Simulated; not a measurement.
# What other settings do to the phonons of In2S (model cell, started as antifluorite), part 2 of 2

Aim: a phonon run on In2S (model cell, started as antifluorite) at the usual settings, then tests of other inputs against it.

DFT PBEsol, scalar-relativistic, plane waves, PAW.

So far, highest frequency on the path or at a solved wavevector (cm⁻¹): step 3 (the dispersion) 120.

The structure was built from a prototype and need not be the compound's stable phase.

**5. Test: a typed displacement of 0.01 Å**

The change under test: a typed displacement of 0.01 Å. A short step drowns in force noise and a long one picks up anharmonic terms. Against the base run the input also has finite displacements, to which this key belongs, in place of linear response, in a 2×2×2 supercell.

Input file input.yaml:

```yaml
crystal:
  lattice:
    - [0.0, 3.4890740757, 3.4890740757]
    - [3.4890740757, 0.0, 3.4890740757]
    - [3.4890740757, 3.4890740757, 0.0]
  atoms:
    - { symbol: S, position: [0.0, 0.0, 0.0] }
    - { symbol: In, position: [0.25, 0.25, 0.25] }
    - { symbol: In, position: [0.75, 0.75, 0.75] }
kpoints:
  mp_grid: { grid: [10, 10, 10] }
hamiltonian:
  xc: pbesol
scf:
  occupations: { method: methfessel_paxton, width: 0.15 }
output:
  eigenvalues: true
phonons:
  method: fd
  supercell: [2, 2, 2]
  temperatures: { t_max: 1000, t_step: 50 }
  qpath:
    path:
      - [[0.0, 0.0, 0.0], [0.5, 0.0, 0.5], [0.625, 0.25, 0.625]]
      - [[0.375, 0.375, 0.75], [0.0, 0.0, 0.0], [0.5, 0.5, 0.5], [0.5, 0.25, 0.75], [0.5, 0.0, 0.5]]
    npoints: 10
  amplitude: 0.01
```

Command:

```console
dft run input.yaml --threads 4 --pin off --max-ram 7168MiB --backend cpu --events-out ev --progress --plain --runs-dir out
```

Numbers of over 12 decimals in the logs are rounded to 6 here.

Log:

```text
Warning: phonons: the dynamical matrix that this run interpolates holds no multipole term above the dipole-dipole one, and a site of this crystal is no centre of inversion, so its interpolated transverse optical and acoustic branches and sound speeds can stay off near Gamma, and the density of states and the thermodynamics with them. What a run solves at a wave vector of phonons.qpoints, Gamma apart, where the deck admits one, is free of this, and under fd what a larger phonons.supercell samples
Engine: dft, x86_64-unknown-linux-gnu
Pseudopotentials: kind: paw
Pseudopotential: S, paw, valence charge 6, recommended cutoff 420 eV (normal), S.paw
Pseudopotential: In, paw, valence charge 13, recommended cutoff 420 eV (normal), In.paw
Functional definition: PBEsol
  exchange = pbesol_x
  correlation = pbesol_c
Crystal: 24 atoms, lattice volume = 679.596 Å³
Basis set: ecut = 420 eV, 13323 PW (Γ), exchange–correlation on 144×144×144 points (8 copies of the dense FFT grid, shifted against one another)
Bands: 157, of which v1, the nominal top of the filled ones, is band 128 counted from 1 (127 counted from 0)
Symmetry: 384 space group operations
k-points: 10 of 125
Non-local potential: S, projectors of the file, l = 0: 2, l = 1: 2, l = 2: 2
Non-local potential: In, projectors of the file, l = 0: 2, l = 1: 2, l = 2: 2, l = 3: 2
PAW form: soft (Blöchl's): semilocal exchange-correlation on the pseudo side does not see the compensation charge
PAW frozen core: S, regenerated for the run's functional, and the local potential with it (the file was generated under x = pbe(κ = 0.804, μ = 0.219515), c = pbe(β = 0.066725))
PAW frozen core: In, regenerated for the run's functional, and the local potential with it (the file was generated under x = pbe(κ = 0.804, μ = 0.219515), c = pbe(β = 0.066725))
PAW one-centre angular grid: S, 110 points (default); XC on 64 Gauss nodes
PAW one-centre angular grid: In, 590 points (default); XC on 64 Gauss nodes
Initial density: handed on by an earlier stage of this run
Initial wavefunctions: those handed on with the density
Functional: x = pbesol(κ = 0.804, μ = 0.123457), c = pbesol(β = 0.046)
SCF iter   1: F=—  HF=-95485.843004 eV  |F-HF|=—  |Δ(HF+E_count)|=         —  Δρ=1.94e-7  dr2=1.73e-10  ethr=3.91e-12  ⟨swp⟩=3.3  Hψ=3973  notcnv=0
preconditioner: auto → LDOS  [metal: Δε(μ)=0.052 eV  Ē_g=13.047 eV  σ=0.150 eV  W_gap=0.28  n_scr=136 (ndim 8)  ℏωp=22.8 eV  f_vac=0.042  D(μ)=5.56/eV (n_scr^D=14)  β→1.0]
SCF iter   2: F=-95485.843004 eV  HF=-95485.843004 eV  |F-HF|=7.28e-11  |Δ(HF+E_count)|=  2.18e-10  S|Δr|=    0.00e0  Δρ=1.49e-7  dr2=1.15e-10  ethr=1.00e-12  ⟨swp⟩=3.5  Hψ=4188  notcnv=0
SCF 1 converged in 2 iterations: F = -95485.843004 eV  dr2 = 1.15e-10
[...]
Bands: 20, of which v1, the nominal top of the filled ones, is band 16 counted from 1 (15 counted from 0)
Symmetry: 48 space group operations
k-points: 47 of 1000
[...]
eigensolver tolerance schedule: the retry pair's looser diagonalisation over-reported the residual by 78411.32 of it (diagonalisation noise at an unbounded share of the residual, at the tolerance the schedule requests for it); recorded, not acted on — ethr = c·dr2/N_el stays at c = 1.0e-1
[...]
SCF 2 converged in 2 iterations: F = -11935.730375 eV  dr2 = 8.18e-10
[...]
phonons: the bands overlap, so this run is a metal and interpolates without the dipole-dipole term. If the crystal is really an insulator or semiconductor, its LO-TO splitting is missing
Symmetry: 8 space group operations
k-points: 18 of 125 (time reversal used)
[...]
SCF 3 converged in 7 iterations: F = -95485.843020 eV  dr2 = 3.88e-11
[...]
Symmetry: 4 space group operations
k-points: 27 of 125 (time reversal used)
[...]
```

It took 60 s on 4 threads of Intel Xeon 6975P-C (Granite Rapids), shared host; peak memory 3.8 GiB.

The run was cut off at the time limit after its SCF cycle had converged; no result of it is taken.

The program's message: “Warning: render”

**6. Test: listed wavevectors**

The change under test: listed wavevectors. Wavevectors can be solved one by one, with no interpolation.

input.yaml, the sections that differ from step 5:

```yaml
phonons:
  method: dfpt
  qpoints: [[0.5, 0, 0], [0.5, 0.5, 0], [0.25, 0, 0]]
# crystal, kpoints, hamiltonian, scf, output: as in step 5
```

Log:

```text
Warning: the 10x10x10 k mesh does not hold 1 of the 3 requested q, among them q = (0.25, 0, 0) of phonons.qpoints (the mesh's divisions times q: (2.5, 0, 0)), which it misses, and the deck smears. If the converged state has partly filled bands (fractional occupations, or a band filled at one k or k + q and empty at another: a metal; a gapped crystal whose smearing reaches a band edge, as Fermi-Dirac does for a gap under about twenty widths; or one whose k mesh leaves the Fermi level beyond a band edge at some k + q) the run will refuse this, after the SCF or at the pair pass of the first q whose k + q partners show such bands. [rest of the remark cut]
Warning: the 10x10x10 k mesh does not hold 1 of the 3 requested q, among them q = (0.25, 0, 0) of phonons.qpoints (the mesh's divisions times q: (2.5, 0, 0)), which it misses. Where each spin channel of the converged state fills one whole number of bands, its own, at every k and k + q (a gapped crystal under scf.occupations.method: fixed, without spin polarisation, is such a state), the run solves such a q all the sa [...]
Engine: dft, x86_64-unknown-linux-gnu
Pseudopotentials: kind: paw
Pseudopotential: S, paw, valence charge 6, recommended cutoff 420 eV (normal), S.paw
Pseudopotential: In, paw, valence charge 13, recommended cutoff 420 eV (normal), In.paw
Functional definition: PBEsol
  exchange = pbesol_x
  correlation = pbesol_c
Crystal: 3 atoms, lattice volume = 84.949 Å³
Basis set: ecut = 420 eV (smoothed over ±3.0 %; plane waves to 437.0 eV, density to 1747.9 eV), 1807 PW (Γ), exchange–correlation on 72×72×72 points (8 copies of the dense FFT grid, shifted against one another)
Bands: 20, of which v1, the nominal top of the filled ones, is band 16 counted from 1 (15 counted from 0)
Symmetry: 48 space group operations
k-points: 102 of 1000 (irreducible under 8 space group operations, time reversal used)
Non-local potential: S, projectors of the file, l = 0: 2, l = 1: 2, l = 2: 2
Non-local potential: In, projectors of the file, l = 0: 2, l = 1: 2, l = 2: 2, l = 3: 2
PAW form: soft (Blöchl's): semilocal exchange-correlation on the pseudo side does not see the compensation charge
PAW frozen core: S, regenerated for the run's functional, and the local potential with it (the file was generated under x = pbe(κ = 0.804, μ = 0.219515), c = pbe(β = 0.066725))
PAW frozen core: In, regenerated for the run's functional, and the local potential with it (the file was generated under x = pbe(κ = 0.804, μ = 0.219515), c = pbe(β = 0.066725))
PAW one-centre angular grid: S, 110 points (default); XC on 64 Gauss nodes
PAW one-centre angular grid: In, 590 points (default); XC on 64 Gauss nodes
Initial density: superposition of atomic densities (neutral atoms: chi_scale 0, normalization atom), corrected by the library's trained network
[...]
SCF iter   7: F=—  HF=-11935.730372 eV  |F-HF|=—  |Δ(HF+E_count)|=   1.75e-6  S|Δr|=    0.00e0  Δρ=4.58e-6  dr2=1.57e-8  ethr=2.85e-9  ⟨swp⟩=2.0  Hψ=2463  notcnv=0
SCF iter   8: F=—  HF=-11935.730372 eV  |F-HF|=—  |Δ(HF+E_count)|=   1.43e-8  S|Δr|=    0.00e0  Δρ=7.43e-7  dr2=3.36e-10  ethr=4.91e-11  ⟨swp⟩=2.0  Hψ=2631  notcnv=0
SCF iter   9: F=—  HF=-11935.730372 eV  |F-HF|=—  |Δ(HF+E_count)|=   1.12e-9  S|Δr|=    0.00e0  Δρ=1.76e-7  dr2=1.77e-11  ethr=1.05e-12  ⟨swp⟩=2.1  Hψ=3300  notcnv=0
SCF iter  10: F=-11935.730372 eV  HF=-11935.730372 eV  |F-HF|=1.82e-12  |Δ(HF+E_count)|=  2.18e-11  S|Δr|=    0.00e0  Δρ=1.93e-8  dr2=2.43e-13  ethr=1.00e-12  ⟨swp⟩=5.1  Hψ=8968  notcnv=0
SCF 1 converged in 10 iterations: F = -11935.730372 eV  dr2 = 2.43e-13
[...]
DFPT response loops at Γ: preconditioner auto → Kerker (q_TF=auto, 2.319 Å⁻¹) (partly filled bands, converged f_vac=0.042); β = 1.00, the filter's whole step (`scf.mixing.beta` (0.50) is not read by the response loops under this deck's `scf.mixing.preconditioner`; to damp them name `kerker` or `kerker_dos`, under which they read `scf.mixing.beta`, and type it under 1.00, their step now; both keys bind the ground state too); Broyden in place of MSR1
Step failed. What follows is not a result of the run: it is the report of the last solve that finished, which converged after 10 SCF iterations.
Free energy (F): -11935.730372 eV
Harris-Foulkes:  -11935.730372 eV  (|F-HF|=1.82e-12)
Internal energy: -11935.729738 eV  (E = F + TS)
E sigma→0 (E₀):  -11935.730214 eV
Entropy (-TS):   -0.000634 eV (-0.211 meV/atom)
Fermi energy:    7.432970 eV
Step filling:    the computed levels leave a gap of 0.0522 eV = 0.3 smearing widths at the electron count; against every level under it full and every level over it empty, smearing changes F+E_penalty+E_count by +0.252 meV and its σ→0 estimate by +0.411 meV
--- Per-component energies (eV) ---
  E_band       = -115.223869
  E_kinetic    = 585.137531
  E_local      = -2640.752925  (includes V_loc(G=0)·N_el)
  E_nonlocal   = 763.763661
  E_hartree    = 1029.774927
  E_xc         = -523.855796
  E_vxc        = -287.252962  (∫ρ·V_xc dr)
  E_paw        = -8742.937809  (= ΣΔE_a)
  E_vpaw       = -595.669074  (= ΣTr[D̂ρ^β])
  E_aug_tail   = 0.000047  (compensation charges beyond the density's cutoff)
  E_ewald      = -2407.393128
  E_core_change = 0.533754  (= ΣΔE_core)
  E_smearing   = -0.000634  (= −TS)
  E_closure    = -0.000000  (closes the sum)
  Σ components = -11935.730372   (vs F -11935.730372, Δ=0.00e0)
--- Band table (eV; the first three rows and the last of 102) ---
  k-point 0: bands = [... 12 lower, 4.4537, 4.4537, 4.4537, 6.4965, 7.8604, 7.8604, 7.8604, 12.4343]
  k-point 1: bands = [... 12 lower, 4.3980, 4.3980, 4.4684, 6.0423, 7.9846, 7.9846, 8.6340, 11.9524]
  k-point 2: bands = [... 12 lower, 4.1225, 4.2675, 4.2675, 6.0691, 8.2732, 8.2732, 9.6566, 11.4460]
  k-point 101: bands = [... 12 lower, 1.6815, 2.9957, 5.9988, 7.0590, 7.3402, 8.5855, 10.8945, 11.5588]
End of that report.
Error: the 10x10x10 k mesh cannot serve 1 of the 3 requested q, among them q = (0.25, 0, 0) of phonons.qpoints (the mesh's divisions times q: (2.5, 0, 0)), which it misses, and this state has partly filled bands (fractional occupations, or a band filled at one k or k + q and empty at another: a metal; a gapped crystal whose smearing reaches a band edge, as Fermi-Dirac does for a gap under about twenty widths; or one  [...]
```

Wall time 3.9 s (4 threads); peak memory 0.92 GiB.

The run ended with an error after its SCF cycle had converged; no result of it is taken.

The program's message: “the 10x10x10 k mesh cannot serve 1 of the 3 requested q, among them q = (0.25, 0, 0) of phonons.qpoints (the mesh's divisions times q: (2.5, 0, 0)), which it misses, and this state has partly filled b …”

**7. Outcome**

```yaml
highest_optical_mode_at_the_zone_centre_no_lo_to_term_base: 120 cm⁻¹
lowest_optical_zone_centre_mode_base: 80.5 cm⁻¹
```

What this shows: With Anderson mixing at beta 1.5 the run was refused at the start: mixing far too strong. With a typed displacement of 0.01 Å the run was stopped at its time limit after 60 s, which says nothing on the setting. With listed wavevectors the run ended with an error. The base run itself has imaginary modes: it ran to its end, but the structure is not a minimum. With no gap, or one that is small against the smearing, the frequencies hang on the k mesh and the smearing, most of all near Kohn anomalies. A phonon run warned that its eigensolver left some bands unconverged in a pass. The starting cell was built on a prototype and not taken from a measurement, so the phase need not exist. These are harmonic frequencies at zero temperature: anharmonic shifts, linewidths and thermal expansion are left out.

[Logs are printed without paths, hosts, clocks, repeated set-up lines and the standing remarks that a program may print on its own settings, such as how far it seeks lower states.]

[Hosts, paths, dates, database ids (printed as entryN), source tags and the programs' standing remarks are cut or masked in the printed files.]
